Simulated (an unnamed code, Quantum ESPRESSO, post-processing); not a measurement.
Computed results, one entry a study.

```json
{"subject": "Bi chain with one S atom in line: ballistic transmission", "lattice_ang": [[7.5, 0.0, 0.0], [0.0, 7.5, 0.0], [0.0, 0.0, 25.0992]], "atoms": [["Bi", 0.5, 0.5, 0.0], ["Bi", 0.5, 0.5, 0.1155], ["Bi", 0.5, 0.5, 0.2311], ["Bi", 0.5, 0.5, 0.3466], ["S", 0.5, 0.5, 0.4422], ["Bi", 0.5, 0.5, 0.5378], ["Bi", 0.5, 0.5, 0.6534], ["Bi", 0.5, 0.5, 0.7689], ["Bi", 0.5, 0.5, 0.8845]], "method": "plane-wave DFT, PBE, GBRV ultrasoft pseudopotentials (and 3 further levels or steps)", "program": "Quantum ESPRESSO 7.5, the unnamed code and post-processing", "settings_of_one_run": "cutoff 34 Ry, smearing, Marzari-Vanderbilt smearing, smearing width 0.01 Ry, SCF threshold 1.00e-7 Ry, gbrv-pbe-1.5 potentials, 1×1×3 k-mesh, mpi ranks 2, pools 1, omp threads 1", "notes": "pwcond’s lead, cut out of the junction cell, has fewer channels than the unnamed code’s near 1.5 eV, so its T is in doubt there. The geometry is as built, not relaxed, and the leads are short. Spin-orbit coupling is left out; depending on the atoms that carry the levels of interest, it can split and shift them by tenths of an eV to an eV or more.", "results": {"conductance_from_t_at_the_fermi_level_a_cell": "2.54 G₀", "lead_channels_per_spin": "3.00", "the_same_conductance_by_dft": "2.55 G₀"}}
```

Wall times in the study that this comes from, which may hold more runs than are used here (PBE, Bi8S, 9 atoms), on shared hosts:

| program | run | k-mesh | cutoff | hardware | wall time |
| --- | --- | --- | --- | --- | --- |
| unnamed code | SCF and transmission | 1×1×4 | 420 eV | 2 threads of Arm Neoverse N1 | 1.7 min |

Each time is that of one step. Some steps read the files of earlier runs, which need not all be listed here.

[Logs are printed without paths, hosts, clocks, repeated set-up lines and the standing remarks that a program may print on its own settings, such as how far it seeks lower states.]

[Hosts, paths, dates, database ids (printed as entryN), source tags and the programs' standing remarks are cut or masked in the printed files.]

[Maps of the electrostatic potential energy from the unnamed code leave out the sawtooth potential of an applied field or a dipole correction, so their vacuum need not be flat; planar profiles and work functions include it.]
